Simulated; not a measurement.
# Simulated STM of Co monolayer on Ta(110), started antiferromagnetic, part 4 of 4

Wanted: filled- and empty-state images of Co monolayer on Ta(110), started antiferromagnetic.

Plane-wave DFT, PBE, built-in PAW (the session's first sound run).

So far, work function, upper face (eV): step 2 (relaxation) 4.04; step 3 (images and spectra) 4.03.

In doubt: warnings of the run leave room for a lower electronic state, so energies may not be the lowest and differences between runs may mislead.

### 5. Varying the input: efield.ramp_width = 0.15

Level of this step: plane-wave DFT, PBE, built-in PAW; Tersoff-Hamann images.

Another changed input: it repeats the earlier run that gave the images with efield.ramp_width from 0.06 to 0.15; its output block differs too.

File input.yaml:

```yaml
crystal:
  lattice:
    - [4.6810468915, 0.0, 0.0]
    - [0.0, 3.31, 0.0]
    - [0.0, 0.0, 25.9986242596]
  atoms:
    - { symbol: Ta, position: [0.0, 0.0, 0.3269403763] }
    - { symbol: Ta, position: [0.5, 0.5, 0.3269403763] }
    - { symbol: Ta, position: [0.0, 0.5, 0.4169652724] }
    - { symbol: Ta, position: [0.5, 0.0, 0.4169652724] }
    - { symbol: Ta, position: [0.0, 0.0, 0.5066188615] }
    - { symbol: Ta, position: [0.5, 0.5, 0.5066188164] }
    - { symbol: Ta, position: [0.0, 0.5, 0.5981244273] }
    - { symbol: Ta, position: [0.5, 0.0, 0.5981243237] }
    - { symbol: Co, position: [0.0, 0.0, 0.6673336059], spin: 3.0 }
    - { symbol: Co, position: [0.5, 0.5, 0.6673334752], spin: -3.0 }
magnetization:
  spin_polarized: true
kpoints:
  mp_grid: { grid: [14, 18, 1] }
hamiltonian:
  xc: pbe
scf:
  occupations: { method: fermi_dirac, width: 0.05 }
  convergence: { dr2_threshold: 1.0e-09 }
  n_extra_bands: 22
efield:
  axis: 3
  dipole_correction: true
  ramp_position: 0.97
  ramp_width: 0.15
output:
  band_densities: [{ e_range: [-0.7, 0] }, { e_range: [0, 0.7] }]
  write_potential: true
  write_density: true
  volumetric_format: npy
```

The run is started by

```
dft run input.yaml --threads 4 --pin off --max-ram 6144MiB --backend cpu --events-out ev --progress --plain --runs-dir out
```

Numbers of over 12 decimals in the logs are rounded to 6 here.

The program printed:

```text
[...]
Crystal: 10 atoms, lattice volume = 402.830 Å³
Basis set: ecut = 420 eV, 7931 PW (Γ)
Bands: 91, of which v1, the nominal top of the filled ones, is band 69 counted from 1 (68 counted from 0)
Symmetry: 4 space group operations
k-points: 80 of 252
[...]
Starting moments: Σ|m| = 6 μB on 2 of 10 sites
[...]
SCF iter   1: F=—  HF=-89710.032105 eV  |F-HF|=—  |Δ(HF+E_count)|=         —  Δρ=3.47e-2 (↑3.47e-2 ↓3.47e-2)  dr2=1.02e2  dr2_m=2.65e0  M=0.000 μB ∫|m|=4.458 μB  β_m=0.30  ethr=3.10e-3  p=0.000 e·Å  D=6.23e-8 V/Å  ΔV_dip=-0.00 eV  dr2_dipole=5.63e0  V_vac-E_F(+/−)=7.53/7.53 eV  ⟨swp⟩=8.5  Hψ=66974  notcnv=0  defer=200
[...]
SCF iter  16: F=-89705.665567 eV  HF=-89705.665567 eV  |F-HF|=4.37e-10  |Δ(HF+E_count)|=  8.73e-11  Δρ=9.74e-8 (↑6.95e-8 ↓9.74e-8)  dr2=1.81e-10  dr2_m=8.09e-12  M=0.000 μB ∫|m|=2.976 μB  ethr=1.00e-12  p=0.065 e·Å  D=2.91e-2 V/Å  ΔV_dip=-0.76 eV  dr2_dipole=5.32e-11  V_vac-E_F(+/−)=4.03/4.79 eV  ⟨swp⟩=12.3  Hψ=64919  notcnv=0
WARN: efield: at this solve's end the planar-averaged density reaches 7.32e-5 e/Å³ inside the ramp window [0.9315, 0.1585] (bound 1e-5 e/Å³); by the running means of the window's planes the mean density over a ramp is at most 7.11e-5 e/Å³, which is held to the bound (the quickstart, § The vacuum guard, A window that rings); the window's nearer edge stands 4.38 Å from this solve's nearest atom along the axis. Its work [...]
SCF 1 converged in 16 iterations: F = -89705.665567 eV  dr2 = 1.81e-10
[...]
SCF converged after 16 iterations
Magnetization: 0.0000 μB (69.0000 up, 69.0000 down)
Absolute magnetization: 2.9775 μB (∫|ρ↑−ρ↓|, with the PAW one-centre terms)
[...]
Per-site moments (μB) at R_I (Å): [(-0.00704681, 1.182449), (0.00704686, 1.182449), (0.011085, 1.179200), (-0.011085, 1.179200), (-0.00600868, 1.179200), (0.00600874, 1.179200), (-0.088883, 1.008447), (0.088883, 1.008447), (1.171555, 1.008447), (-1.171552, 1.008447)]
Free energy (F): -89705.665567 eV
[...]
Internal energy: -89705.559670 eV  (E = F + TS)
E sigma→0 (E₀):  -89705.612618 eV
Entropy (-TS):   -0.105897 eV (-10.590 meV/atom)
Fermi energy:    5.285423 eV
Dipole field:    D = 0.029044 V/Å  (p = 0.064657 e·Å, saw-weighted, corrected)
Work function:   Φ+ = 4.0312 eV   Φ− = 4.7857 eV
[...]
Vacuum region:   at the solve's end the planar-averaged density reaches 7.32e-5 e/Å³ inside the ramp window [0.9315, 0.1585] (bound 1e-5 e/Å³); by the running means of the window's planes the mean density over a ramp is at most 7.11e-5 e/Å³, which is held to the bound (the quickstart, § The vacuum guard, A window that rings)
[...]
--- Band table (eV; the first three rows and the last of 160) ---
  k-point 0 ↑: bands = [... 65 lower, 5.1151, 5.4666, 5.6003, 5.7368, 5.7987, 5.8727, 6.0477, 6.2061, ... 18 higher]
  k-point 1 ↑: bands = [... 65 lower, 5.1023, 5.4220, 5.5339, 5.7174, 5.7179, 5.7764, 6.1161, 6.1366, ... 18 higher]
  k-point 2 ↑: bands = [... 65 lower, 5.0801, 5.3192, 5.3391, 5.4466, 5.6889, 5.7074, 5.9861, 6.2645, ... 18 higher]
  k-point 79 ↓: bands = [... 65 lower, 5.0590, 5.0917, 5.3961, 5.4370, 5.5340, 5.8740, 5.8972, 6.4175, ... 18 higher]
--- Band densities, each state counted as filled ---
  window                                       electrons  max residual (eV)  cut levels
  e_range: [-0.7, 0]                 5.293651 + 5.293651             3.1e-6           0
  e_range: [0, 0.7]                  3.952381 + 3.952381             3.9e-4           0
```

Elapsed: 3.6 min, on 4 threads of Intel Xeon Platinum 8488C (Sapphire Rapids), shared host; peak memory 5.5 GiB.

This step gave:

```yaml
work_function_lower_face: 4.786 eV
dipole_along_the_normal: 0.06466 e·Å
step_between_the_vacuum_levels: -0.7545 eV
```

Tip height over the top atom over a1 and a2. Constant current at the density 6.019e-05 e/Å^3, sample bias -0.7 V.

Ten even steps from '_' (3.493 Å) to '@' (3.511 Å):
```
@@%%##==::..__________..::==##%%
@@%%**==::..............::==**%%
%%##**==::..............::==**##
####++--::::::::::::::::::--++##
****==--::::----------::::--==**
====--::::::--======--::::::--==
------::::--==******==--::::----
::::::::::--++######++--::::::::
........::==**##%%##**==::......
........::==**%%@@%%**==::......
______..::==##%%@@%%##==::..____
______..::==##%%@@%%##==::..____
______..::==##%%@@%%##==::..____
........::==**%%@@%%**==::......
........::==**##%%##**==::......
::::::::::--++######++--::::::::
------::::--==******==--::::----
====--::::::--======--::::::--==
****==--::::----------::::--==**
####++--::::::::::::::::::--++##
%%##**==::..............::==**##
@@%%**==::..............::==**%%
@@%%##==::..__________..::==##%%
@@%%##==::..__________..::==##%%
```
Columns: a1 from 0 to 0.938; rows upwards: a2 from 0 to 0.958.

Tip height over the top atom over a1 and a2. Constant current at the density 6.019e-05 e/Å^3, sample bias -0.7 V, tip polarisation 0.4 along the up spin.

Values in Å, 22 rows by 16 columns, each cell a mean:
```
3.57 3.57 3.55 3.53 3.50 3.47 3.45 3.43 3.43 3.43 3.45 3.47 3.50 3.53 3.55 3.57
3.57 3.57 3.55 3.53 3.50 3.47 3.45 3.43 3.43 3.43 3.45 3.47 3.50 3.53 3.55 3.57
3.57 3.57 3.55 3.53 3.50 3.47 3.45 3.43 3.43 3.43 3.45 3.47 3.50 3.53 3.55 3.57
3.57 3.56 3.55 3.53 3.50 3.47 3.45 3.43 3.43 3.43 3.45 3.47 3.50 3.53 3.55 3.56
3.57 3.56 3.55 3.52 3.50 3.47 3.45 3.43 3.43 3.43 3.45 3.47 3.50 3.52 3.55 3.56
3.56 3.56 3.54 3.52 3.50 3.47 3.45 3.44 3.43 3.44 3.45 3.47 3.50 3.52 3.54 3.56
3.56 3.56 3.54 3.52 3.50 3.47 3.45 3.44 3.43 3.44 3.45 3.47 3.50 3.52 3.54 3.56
3.56 3.55 3.54 3.52 3.50 3.47 3.45 3.44 3.43 3.44 3.45 3.47 3.50 3.52 3.54 3.55
3.55 3.55 3.54 3.52 3.49 3.47 3.45 3.44 3.43 3.44 3.45 3.47 3.49 3.52 3.54 3.55
3.55 3.55 3.54 3.52 3.49 3.47 3.45 3.44 3.43 3.44 3.45 3.47 3.49 3.52 3.54 3.55
3.55 3.55 3.54 3.52 3.49 3.47 3.45 3.44 3.43 3.44 3.45 3.47 3.49 3.52 3.54 3.55
3.55 3.55 3.54 3.52 3.49 3.47 3.45 3.44 3.43 3.44 3.45 3.47 3.49 3.52 3.54 3.55
3.55 3.55 3.54 3.52 3.49 3.47 3.45 3.44 3.43 3.44 3.45 3.47 3.49 3.52 3.54 3.55
3.56 3.55 3.54 3.52 3.50 3.47 3.45 3.44 3.43 3.44 3.45 3.47 3.50 3.52 3.54 3.55
3.56 3.55 3.54 3.52 3.50 3.47 3.45 3.44 3.43 3.44 3.45 3.47 3.50 3.52 3.54 3.55
3.56 3.56 3.54 3.52 3.50 3.47 3.45 3.44 3.43 3.44 3.45 3.47 3.50 3.52 3.54 3.56
3.57 3.56 3.55 3.52 3.50 3.47 3.45 3.43 3.43 3.43 3.45 3.47 3.50 3.52 3.55 3.56
3.57 3.56 3.55 3.53 3.50 3.47 3.45 3.43 3.43 3.43 3.45 3.47 3.50 3.53 3.55 3.56
3.57 3.57 3.55 3.53 3.50 3.47 3.45 3.43 3.43 3.43 3.45 3.47 3.50 3.53 3.55 3.57
3.57 3.57 3.55 3.53 3.50 3.47 3.45 3.43 3.43 3.43 3.45 3.47 3.50 3.53 3.55 3.57
3.57 3.57 3.55 3.53 3.50 3.47 3.45 3.43 3.43 3.43 3.45 3.47 3.50 3.53 3.55 3.57
3.58 3.57 3.55 3.53 3.50 3.47 3.45 3.43 3.42 3.43 3.45 3.47 3.50 3.53 3.55 3.57
```
Columns: a1 from 0 to 0.938; rows upwards: a2 from 0 to 0.958.

Tip height over the top atom over a1 and a2. Constant current at the density 1.668e-04 e/Å^3, sample bias +0.7 V.

Ten even steps from '_' (3.484 Å) to '@' (3.515 Å):
```
@@@@%%**++--..______..--++**%%@@
@@@@%%**++--....__....--++**%%@@
%%%%##**++--::......::--++**##%%
####****++==--::::::--==++****##
******++++====------====++++****
++++++++++++++++++++++++++++++++
----====++++**********++++====--
::::--==++****######****++==--::
....::--++**##%%%%%%##**++--::..
__....--++**%%@@@@@@%%**++--....
____..--++**%%@@@@@@%%**++--..__
____..--++##%%@@@@@@%%##++--..__
____..--++**%%@@@@@@%%**++--..__
__....--++**%%@@@@@@%%**++--....
....::--++**##%%%%%%##**++--::..
::::--==++****######****++==--::
----====++++**********++++====--
++++++++++++++++++++++++++++++++
******++++====------====++++****
####****++==--::::::--==++****##
%%%%##**++--::......::--++**##%%
@@@@%%**++--....__....--++**%%@@
@@@@%%**++--..______..--++**%%@@
@@@@%%##++--..______..--++##%%@@
```
Columns: a1 from 0 to 0.938; rows upwards: a2 from 0 to 0.958.

Tip height over the top atom over a1 and a2. Constant current at the density 1.668e-04 e/Å^3, sample bias +0.7 V, tip polarisation 0.4 along the up spin.

Ten even steps from '0' (3.478 Å) to '9' (3.520 Å):
```
7765421000124567
7765421000124567
6665432111234566
6655433222334556
5555444434444555
5555555555555555
4455556666655554
4445567777765544
3345567888765543
3345678999876543
2345678999876543
2335678999876533
2345678999876543
3345678999876543
3345567888765543
4445567777765544
4455556666655554
5555555555555555
5555444434444555
6655433222334556
6665432111234566
7765421000124567
7765421000124567
7765421000124567
```
Columns: a1 from 0 to 0.938; rows upwards: a2 from 0 to 0.958.

| quantity | this run | earlier run | difference |
| --- | --- | --- | --- |
| work function, upper face (eV) | 4.031 | 4.031 | 5.3e-4 |
| work function, lower face (eV) | 4.786 | 4.787 | -0.0012 |
| dipole along the normal (e·Å) | 0.06466 | 0.06475 | -9.2e-5 |
| decay constant at -0.7 V (Å⁻¹) | 1.147 | 1.147 | 8.8e-6 |
| corrugation at -0.7 V, setpoint from 3.5 Å (Å) | 0.01731 | 0.01731 | -2.1e-7 |
| corrugation at -0.7 V, setpoint from 3.5 Å, polarised tip (Å) | 0.1508 | 0.1508 | -1.5e-6 |
| decay constant at +0.7 V (Å⁻¹) | 1.009 | 1.009 | 1.6e-6 |
| corrugation at +0.7 V, setpoint from 3.5 Å (Å) | 0.03106 | 0.03106 | 2.6e-6 |

Nothing in the table moves by 0.01 in its unit (for the dipole 0.5 % and 5e-5 e·Å).

### 6. Results

```yaml
work_function: 4.03 eV
filled_states_sample_bias_minus_0p2_v_setpoint_the_mean_density_at_3p5_a: corrugation 0.040 Å, highest over Co
filled_states_sample_bias_minus_0p7_v_setpoint_the_mean_density_at_3p5_a: corrugation 0.017 Å, highest over Co
filled_states_sample_bias_minus_1p5_v_setpoint_the_mean_density_at_3p5_a: corrugation 0.015 Å, highest over Co
empty_states_sample_bias_plus_0p2_v_setpoint_the_mean_density_at_3p5_a: corrugation 0.056 Å, highest over Co
empty_states_sample_bias_plus_0p7_v_setpoint_the_mean_density_at_3p5_a: corrugation 0.031 Å, highest over Co
empty_states_sample_bias_plus_1p5_v_setpoint_the_mean_density_at_3p5_a: corrugation 0.036 Å, highest over Co
```

The bright spots lie over Co in the filled states and over Co in the empty states, with corrugations from 0.015 to 0.056 Å. Between 3 and 5 Å the density falls as exp(−2κz) with κ from 0.97 to 1.17 Å⁻¹, so the current drops by a factor of 7.0 to 10 per ångström. A spin-polarised tip changes the corrugation; over all biases run the largest change is from 0.017 to 0.15 Å. Atoms of opposite moment, alike to a plain tip, then look different. The Tersoff-Hamann model takes an s-wave tip and leaves out forces between tip and sample. The in-plane cell was held at the value typed in, not relaxed. The program found another magnetic order that lies lower in at least one run, so the order shown is not the ground state. Spin-orbit coupling is left out, which matters for the bands of elements this heavy. The program flags that a lower electronic or magnetic state may exist in some of these runs, so differences between them are in doubt.

[Logs are printed without paths, hosts, clocks, repeated set-up lines and the standing remarks that a program may print on its own settings, such as how far it seeks lower states.]

[Hosts, paths, dates, database ids (printed as entryN), source tags and the programs' standing remarks are cut or masked in the printed files.]
